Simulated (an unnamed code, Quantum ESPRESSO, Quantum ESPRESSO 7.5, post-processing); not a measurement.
## Ru(0001), 4 layers, one monolayer of N on fcc sites: capacitance across a vacuum gap

Wanted: the capacitance of Ru(0001), 4 layers, one monolayer of N on fcc sites by the effective screening medium.

Main program and level: Quantum ESPRESSO 7.5; plane-wave DFT, PBE, GBRV ultrasoft pseudopotentials (geometry by the unnamed code with PAW datasets; geometry under PBE).

Most raw output is cut from this account.

### Step 1. Set-up

The cell holds 5 atoms: 4 Ru and 1 N. Cell: a = 2.700 Å, b = 2.700 Å, c = 24.415 Å, α = 90.0°, β = 90.0°, γ = 60.0°. It derives from Ru. Vacuum lies along c.

Coordinates:

```cif
data_structure
_symmetry_space_group_name_H-M 'P 1'
_symmetry_Int_Tables_number 1
_cell_length_a 2.7000
_cell_length_b 2.7000
_cell_length_c 24.4152
_cell_angle_alpha 90.000
_cell_angle_beta 90.000
_cell_angle_gamma 60.000
_cell_volume 154.14
loop_
_atom_site_label
_atom_site_type_symbol
_atom_site_fract_x
_atom_site_fract_y
_atom_site_fract_z
_atom_site_occupancy
Ru1 Ru 0.66667 0.66667 0.31947 1
Ru2 Ru 0.00000 0.00000 0.40706 1
Ru3 Ru 0.66667 0.66667 0.49464 1
Ru4 Ru 0.00000 0.00000 0.58223 1
N5 N 0.33333 0.33333 0.64406 1
```

This run has no spin polarisation although its electron count is odd. A spin-polarised state was not tried and may lie lower.

### Step 2. Geometry from the unnamed code

A relaxation in the unnamed code fixes the structure of this slab for the runs on it.

File input.yaml:

```yaml
crystal:
  lattice:
    - [2.7, 0.0, 0.0]
    - [1.35, 2.3382685902, 0.0]
    - [0.0, 0.0, 24.4152]
  atoms:
    - { symbol: Ru, position: [0.6666666667, 0.6666666667, 0.3194731151] }
    - { symbol: Ru, position: [0.0, 0.0, 0.4070578984] }
    - { symbol: Ru, position: [0.6666666667, 0.6666666667, 0.4946426816] }
    - { symbol: Ru, position: [0.0, 0.0, 0.5822274649] }
    - { symbol: "N", position: [0.3333333333, 0.3333333333, 0.6440579064] }
kpoints:
  mp_grid: { grid: [12, 12, 1] }
hamiltonian:
  xc: pbe
scf:
  occupations: { method: fermi_dirac, width: 0.1 }
  convergence: { dr2_threshold: 1.0e-08 }
efield:
  axis: 3
  dipole_correction: true
  ramp_position: 0.97
  ramp_width: 0.04
relax:
  f_tol: 0.01
  constraints: [{ sites: [0, 1] }]
output:
  write_potential: true
  write_density: true
  volumetric_format: npy
```

Started as:

```console
> dft run input.yaml --threads 4 --pin off --max-ram 8192MiB --backend cpu --events-out ev --progress --plain --runs-dir out
```

The job ended after 14 s (4 threads of Arm Neoverse V2, shared host; peak memory 0.48 GiB).

Step by step:

```tsv
step	energy less that of the first step (eV)	largest force component (eV/Å)
1	0.0000	5.2386
2	-0.7523	1.2328
3	-0.8007	0.0783
4	-0.8013	0.0621
5	-0.8017	0.0066
```

The atoms that moved most (Å):

```tsv
atom	dx	dy	dz	length
Ru4	0.000	0.000	0.222	0.222
N5	0.000	0.000	-0.089	0.089
Ru3	0.000	0.000	-0.035	0.035
```

Final coordinates:

```xyz
5
Lattice="2.7000 0.0000 0.0000 1.3500 2.3383 0.0000 0.0000 0.0000 24.4152" Properties=species:S:1:pos:R:3
Ru    2.7000    1.5588    7.8000
Ru    0.0000    0.0000    9.9384
Ru    2.7000    1.5588   12.0417
Ru    0.0000    0.0000   14.4371
N     1.3500    0.7794   15.6353
```

The relaxation lowers the energy by 160 meV an atom. Held were the atoms numbered 1 and 2; the forces quoted are those on the free ones.

Read from the output:

```
free energy                     : -23896.1782 eV
energy at zero smearing         : -23896.1090 eV
smearing term TS                : 0.1385 eV
Fermi energy                    : 5.033 eV
symmetry operations             : 6
work function of the upper face : 7.113 eV
work function of the lower face : 5.080 eV
dipole along the normal         : -0.07093 e·Å
```

### Step 3. SCF with pw.x: charge -0.0189 e

ESM with bc3 puts vacuum below and a metal electrode at the cell's upper end, z = c/2, which holds the counter charge and sets the zero of potential. tot_charge counts missing electrons, so a negative value adds electrons. The energies and forces that the log prints for charged cells are not used here.

Level of this step: plane-wave DFT, PBE, GBRV ultrasoft pseudopotentials (Quantum ESPRESSO 7.5).

File q0.in:

```
&control
  prefix = 'q0'
  outdir = './out'
  pseudo_dir = './pseudo'
  calculation = 'scf'
  tprnfor = .true.
/
&system
  ibrav = 0
  nat = 5
  ntyp = 2
  ecutwfc = 40
  ecutrho = 200
  occupations = 'smearing'
  smearing = 'mv'
  degauss = 0.02
  assume_isolated = 'esm'
  esm_bc = 'bc3'
  tot_charge = -0.0189
/
&electrons
  conv_thr = 1e-08
  mixing_beta = 0.4
  electron_maxstep = 120
  mixing_mode = 'local-TF'
/
ATOMIC_SPECIES
  Ru  101.0700  ru_pbe_v1.2.uspp.F.UPF
  N   14.0070  n_pbe_v1.2.uspp.F.UPF
CELL_PARAMETERS angstrom
  2.69999999998962 0.00000000000000 0.00000000000000
  1.34999999999481 2.33826859020899 0.00000000000000
  0.00000000000000 0.00000000000000 24.41520000000000
ATOMIC_POSITIONS crystal
  Ru  0.666666666667 0.666666666667 -0.027542969246
  Ru  -0.000000000000 -0.000000000000 0.060041814054
  Ru  0.666666666667 0.666666666667 0.146189998615
  Ru  -0.000000000000 -0.000000000000 0.244301787533
  N   0.333333333333 0.333333333333 0.293377367490
K_POINTS automatic
  12 12 1 0 0 0
```

Started as:

```console
> OMP_NUM_THREADS=1 mpirun -n 4 pw.x -nk 4 -in q0.in > q0.out
```

Read from the output:

```
Fermi energy                                                   : -4.840 eV
vacuum line at the lower end of the cell, over the Fermi level : 5.095 eV
slope of the potential above                                   : -0.5431 eV/Å
vacuum line at the upper end of the cell, over the Fermi level : 4.839 eV
```

Electrostatic potential energy of an electron; zero at the Fermi level. Table of potential energy, planar mean by z:

z (Å), potential energy, planar mean (eV) and a bar from the least value:
```
    -12.0        5.1 #############################
    -11.5        5.1 #############################
    -11.0        5.1 #############################
    -10.5        5.1 #############################
    -10.0        5.1 #############################
     -9.5        5.1 #############################
     -9.0        5.1 #############################
     -8.5        5.1 #############################
     -8.0        5.1 #############################
     -7.5        5.1 #############################
     -7.0        5.1 #############################
     -6.5        5.1 #############################
     -6.0        5.1 #############################
     -5.5        5.1 #############################
     -5.0        5.1 #############################
     -4.5        5.1 #############################
     -4.0        5.1 #############################
     -3.5        5.0 #############################
     -3.0        4.9 #############################
     -2.5        4.4 #############################
     -2.0        2.8 ############################
     -1.5       -3.1 #########################
     -1.0      -30.7 ##########
     -0.5      -42.4 ####
      0.0       -7.7 ######################
      0.5       -2.4 #########################
      1.0      -19.7 ################
      1.5      -48.6 
      2.0      -15.0 ##################
      2.5       -2.4 #########################
      3.0      -13.0 ####################
      3.5      -48.2 #
      4.0      -22.5 ##############
      4.5       -1.7 ##########################
      5.0       -1.6 ##########################
      5.5      -20.2 ################
      6.0      -49.5 
      6.5      -17.1 #################
      7.0      -11.9 ####################
      7.5       -3.3 #########################
      8.0        5.3 #############################
      8.5        6.5 ##############################
      9.0        6.5 ##############################
      9.5        6.3 ##############################
     10.0        6.0 ##############################
     10.5        5.8 ##############################
     11.0        5.5 #############################
     11.5        5.2 #############################
     12.0        5.0 #############################
```

Routines nest. By routine:

```tsv
routine	calls
PWSCF	1
electrons	1
c_bands	66
cegterg	333
h_psi	1613
fftw	79626
vloc_psi	1613
sum_band	66
mix_rho	66
ffts	7536
calbec	1963
h_psi:calbec	1613
add_vuspsi	1613
s_psi	1613
```

The run needed 66 iterations to bring the estimated error under 1e-08 Ry.

Inside the slab this potential holds the local part of the pseudopotentials, which can be repulsive at the nuclei; only its value in the vacuum has a meaning of its own.

Gauss's law asks for a slope of 180.95 q/A = -0.542 eV/Å in the gap; the run gives -0.543.

### Step 4. Self-consistent run: charge -0.0095 e

The charge is stepped; where the run before has converged, its density is the start.

q1.in is the input of step 3 with these lines changed:

```diff
@@ -1,3 +1,3 @@
 &control
-  prefix = 'q0'
+  prefix = 'q1'
   outdir = './out'
@@ -18,3 +18,3 @@
   esm_bc = 'bc3'
-  tot_charge = -0.0189
+  tot_charge = -0.0095
 /
@@ -25,2 +25,3 @@
   mixing_mode = 'local-TF'
+  startingpot = 'file'
 /
```

Started as:

```console
> cp -r out/q0.save out/q1.save
> OMP_NUM_THREADS=1 mpirun -n 4 pw.x -nk 4 -in q1.in > q1.out
```

Read from the output:

| Property | Result |
| --- | --- |
| Fermi energy | -5.972 eV |
| vacuum line at the lower end of the cell, over the Fermi level | 5.100 eV |
| slope of the potential above | -0.2730 eV/Å |
| vacuum line at the upper end of the cell, over the Fermi level | 5.972 eV |

The electrode's potential over the Fermi level goes from 4.839 to 5.972 eV, the far face's from 5.095 to 5.100 eV.

### Step 5. Self-consistent run

q2.in is the input of step 4 with these lines changed:

```diff
@@ -1,3 +1,3 @@
 &control
-  prefix = 'q1'
+  prefix = 'q2'
   outdir = './out'
@@ -18,3 +18,3 @@
   esm_bc = 'bc3'
-  tot_charge = -0.0095
+  tot_charge = 0.0
 /
```

Started as:

```console
> cp -r out/q1.save out/q2.save
> OMP_NUM_THREADS=1 mpirun -n 4 pw.x -nk 4 -in q2.in > q2.out
```

Numbers from this step:

| Item | Value |
| --- | --- |
| Fermi energy | -7.125 eV |
| vacuum line at the lower end of the cell, over the Fermi level | 5.097 eV |
| slope of the potential above | -9.00e-6 eV/Å |
| vacuum line at the upper end of the cell, over the Fermi level | 7.125 eV |

The run needed 25 iterations to bring the estimated error under 1e-08 Ry.

The electrode's potential over the Fermi level goes from 5.972 to 7.125 eV, the far face's from 5.100 to 5.097 eV.

### Step 6. Self-consistent run: charge 0.0095 e

q3.in is the input of step 5 with these lines changed:

```diff
@@ -1,3 +1,3 @@
 &control
-  prefix = 'q2'
+  prefix = 'q3'
   outdir = './out'
@@ -18,3 +18,3 @@
   esm_bc = 'bc3'
-  tot_charge = 0.0
+  tot_charge = 0.0095
 /
```

Started as:

```console
> cp -r out/q2.save out/q3.save
> OMP_NUM_THREADS=1 mpirun -n 4 pw.x -nk 4 -in q3.in > q3.out
```

This step gave:

- Fermi energy: -8.283 eV
- vacuum line at the lower end of the cell, over the Fermi level: 5.102 eV
- slope of the potential above: 0.2730 eV/Å
- vacuum line at the upper end of the cell, over the Fermi level: 8.284 eV

The electrode's potential over the Fermi level goes from 7.125 to 8.284 eV, the far face's from 5.097 to 5.102 eV.

### Step 7. Self-consistent run: charge 0.0189 e

q4.in is the input of step 6 with these lines changed:

```diff
@@ -1,3 +1,3 @@
 &control
-  prefix = 'q3'
+  prefix = 'q4'
   outdir = './out'
@@ -18,3 +18,3 @@
   esm_bc = 'bc3'
-  tot_charge = 0.0095
+  tot_charge = 0.0189
 /
```

Started as:

```console
> cp -r out/q3.save out/q4.save
> OMP_NUM_THREADS=1 mpirun -n 4 pw.x -nk 4 -in q4.in > q4.out
```

Numbers from this step:

```
Fermi energy                                                   : -9.435 eV
slope of the potential above                                   : 0.5431 eV/Å
vacuum line at the upper end of the cell, over the Fermi level : 9.436 eV
```

The electrode's potential over the Fermi level goes from 8.284 to 9.436 eV, the far face's from 5.102 to 5.102 eV.

### Step 8. SCF with pw.x: charge 0.0379 e

q5.in is the input of step 7 with these lines changed:

```diff
@@ -1,3 +1,3 @@
 &control
-  prefix = 'q4'
+  prefix = 'q5'
   outdir = './out'
@@ -18,3 +18,3 @@
   esm_bc = 'bc3'
-  tot_charge = 0.0189
+  tot_charge = 0.0379
 /
```

Started as:

```console
> cp -r out/q4.save out/q5.save
> OMP_NUM_THREADS=1 mpirun -n 4 pw.x -nk 4 -in q5.in > q5.out
```

Numbers from this step:

* Fermi energy: -11.78 eV
* slope of the potential above: 1.089 eV/Å
* vacuum line at the upper end of the cell, over the Fermi level: 11.78 eV

The electrode's potential over the Fermi level goes from 9.436 to 11.782 eV, the far face's from 5.102 to 5.102 eV.

Gauss's law asks for a slope of 180.95 q/A = 1.086 eV/Å in the gap; the run gives 1.089.

Each curve counts from the Fermi level of its own run.

The potential energy (potential at -0.0189 e) oscillates, so the rows of the table below give means over windows of 1 Å about each position, cut where the curve ends. Its maxima inside the range that stand out by 2 % of the span (Å: eV): 0.3: -1.97, 2.5: -2.40, 4.8: -0.00301, 6.8: -10.1, 8.7: 6.58. Its minima: -0.7: -48.8, 1.5: -49.3, 3.6: -48.6, 6.0: -49.8, 7.1: -12.3.

The runs together. The potential energy by z; means over each step:

```tsv
z (Å)	potential at -0.0189 e (eV)	potential at -0.0095 e (eV)	potential at 0 e (eV)	potential at 0.0095 e (eV)	potential at 0.0189 e (eV)	potential at 0.0379 e (eV)
-12	5.10	5.10	5.10	5.10	5.10	5.10
-11	5.10	5.10	5.10	5.10	5.10	5.10
-10	5.10	5.10	5.10	5.10	5.10	5.10
-9	5.10	5.10	5.10	5.10	5.10	5.10
-8	5.10	5.10	5.10	5.10	5.10	5.10
-7	5.10	5.10	5.10	5.10	5.10	5.10
-6	5.10	5.10	5.10	5.10	5.10	5.10
-5	5.09	5.10	5.10	5.10	5.10	5.10
-4	5.08	5.08	5.08	5.08	5.08	5.08
-3	4.86	4.86	4.86	4.86	4.86	4.86
-2	2.13	2.13	2.13	2.13	2.13	2.13
-1	-28.4	-28.4	-28.4	-28.4	-28.4	-28.4
0	-13.7	-13.7	-13.7	-13.7	-13.7	-13.7
1	-23.2	-23.2	-23.2	-23.2	-23.2	-23.2
2	-20.2	-20.2	-20.2	-20.2	-20.2	-20.2
3	-18.4	-18.4	-18.4	-18.4	-18.4	-18.4
4	-24.4	-24.4	-24.4	-24.4	-24.4	-24.4
5	-4.47	-4.47	-4.47	-4.47	-4.48	-4.48
6	-36.6	-36.6	-36.6	-36.6	-36.6	-36.6
7	-10.7	-10.7	-10.7	-10.7	-10.6	-10.6
8	4.10	4.17	4.24	4.32	4.39	4.55
9	6.49	6.76	7.05	7.34	7.63	8.24
10	6.03	6.57	7.12	7.68	8.24	9.38
11	5.49	6.30	7.12	7.95	8.78	10.5
12	5.06	6.09	7.12	8.17	9.21	11.3
```

### Step 9. Potential against charge, and the capacitance

Read from the output:

* mean capacitance (straight-line fit): 2.076 μF/cm²
* effective gap ε₀/C: 4.266 Å

Electrode's potential less the Fermi level against charge of the slab:

```tsv
charge of the slab (1e13 e/cm²)	electrode's potential less the Fermi level (eV)
-2.99	4.84
-1.50	5.97
0.00	7.12
1.50	8.28
2.99	9.44
6.00	11.8
```

Table of differential capacitance by charge of the slab:

```tsv
charge of the slab (1e13 e/cm²)	differential capacitance (μF/cm²)
-2.25	2.11
-0.75	2.09
0.75	2.08
2.25	2.07
4.50	2.06
```

### Step 10. Ground state: constant Fermi level -3.5 eV

GC-SCF turns the question round: the Fermi level is set (gcscf_mu, against the electrode) and the charge is found.

mu0.in is the input of step 8 with these lines changed:

```diff
@@ -1,3 +1,3 @@
 &control
-  prefix = 'q5'
+  prefix = 'mu0'
   outdir = './out'
@@ -18,10 +18,14 @@
   esm_bc = 'bc3'
-  tot_charge = 0.0379
+  lgcscf = .true.
+  gcscf_mu = -3.5
+  gcscf_conv_thr = 0.001
 /
 &electrons
-  conv_thr = 1e-08
-  mixing_beta = 0.4
-  electron_maxstep = 120
-  mixing_mode = 'local-TF'
-  startingpot = 'file'
+  conv_thr = 1e-09
+  mixing_beta = 0.2
+  electron_maxstep = 160
+  mixing_mode = 'TF'
+  diagonalization = 'rmm-davidson'
+  diago_rmm_conv = .false.
+  diago_full_acc = .true.
 /
```

Started as:

```console
> OMP_NUM_THREADS=1 mpirun -n 4 pw.x -nk 4 -in mu0.in > mu0.out
```

The run ended with an error.

### Step 11. SCF with pw.x: constant Fermi level -4.5 eV

mu1.in is the input of step 10 with these lines changed:

```diff
@@ -1,3 +1,3 @@
 &control
-  prefix = 'mu0'
+  prefix = 'mu1'
   outdir = './out'
@@ -19,3 +19,3 @@
   lgcscf = .true.
-  gcscf_mu = -3.5
+  gcscf_mu = -4.5
   gcscf_conv_thr = 0.001
```

Started as:

```console
> OMP_NUM_THREADS=1 mpirun -n 4 pw.x -nk 4 -in mu1.in > mu1.out
```

The run ended with an error.

(Part 1 of 2 ends here.)

[Logs are printed without paths, hosts, clocks, repeated set-up lines and the standing remarks that a program may print on its own settings, such as how far it seeks lower states.]

[Hosts, paths, dates, database ids (printed as entryN), source tags and the programs' standing remarks are cut or masked in the printed files.]

[Maps of the electrostatic potential energy from the unnamed code leave out the sawtooth potential of an applied field or a dipole correction, so their vacuum need not be flat; planar profiles and work functions include it.]
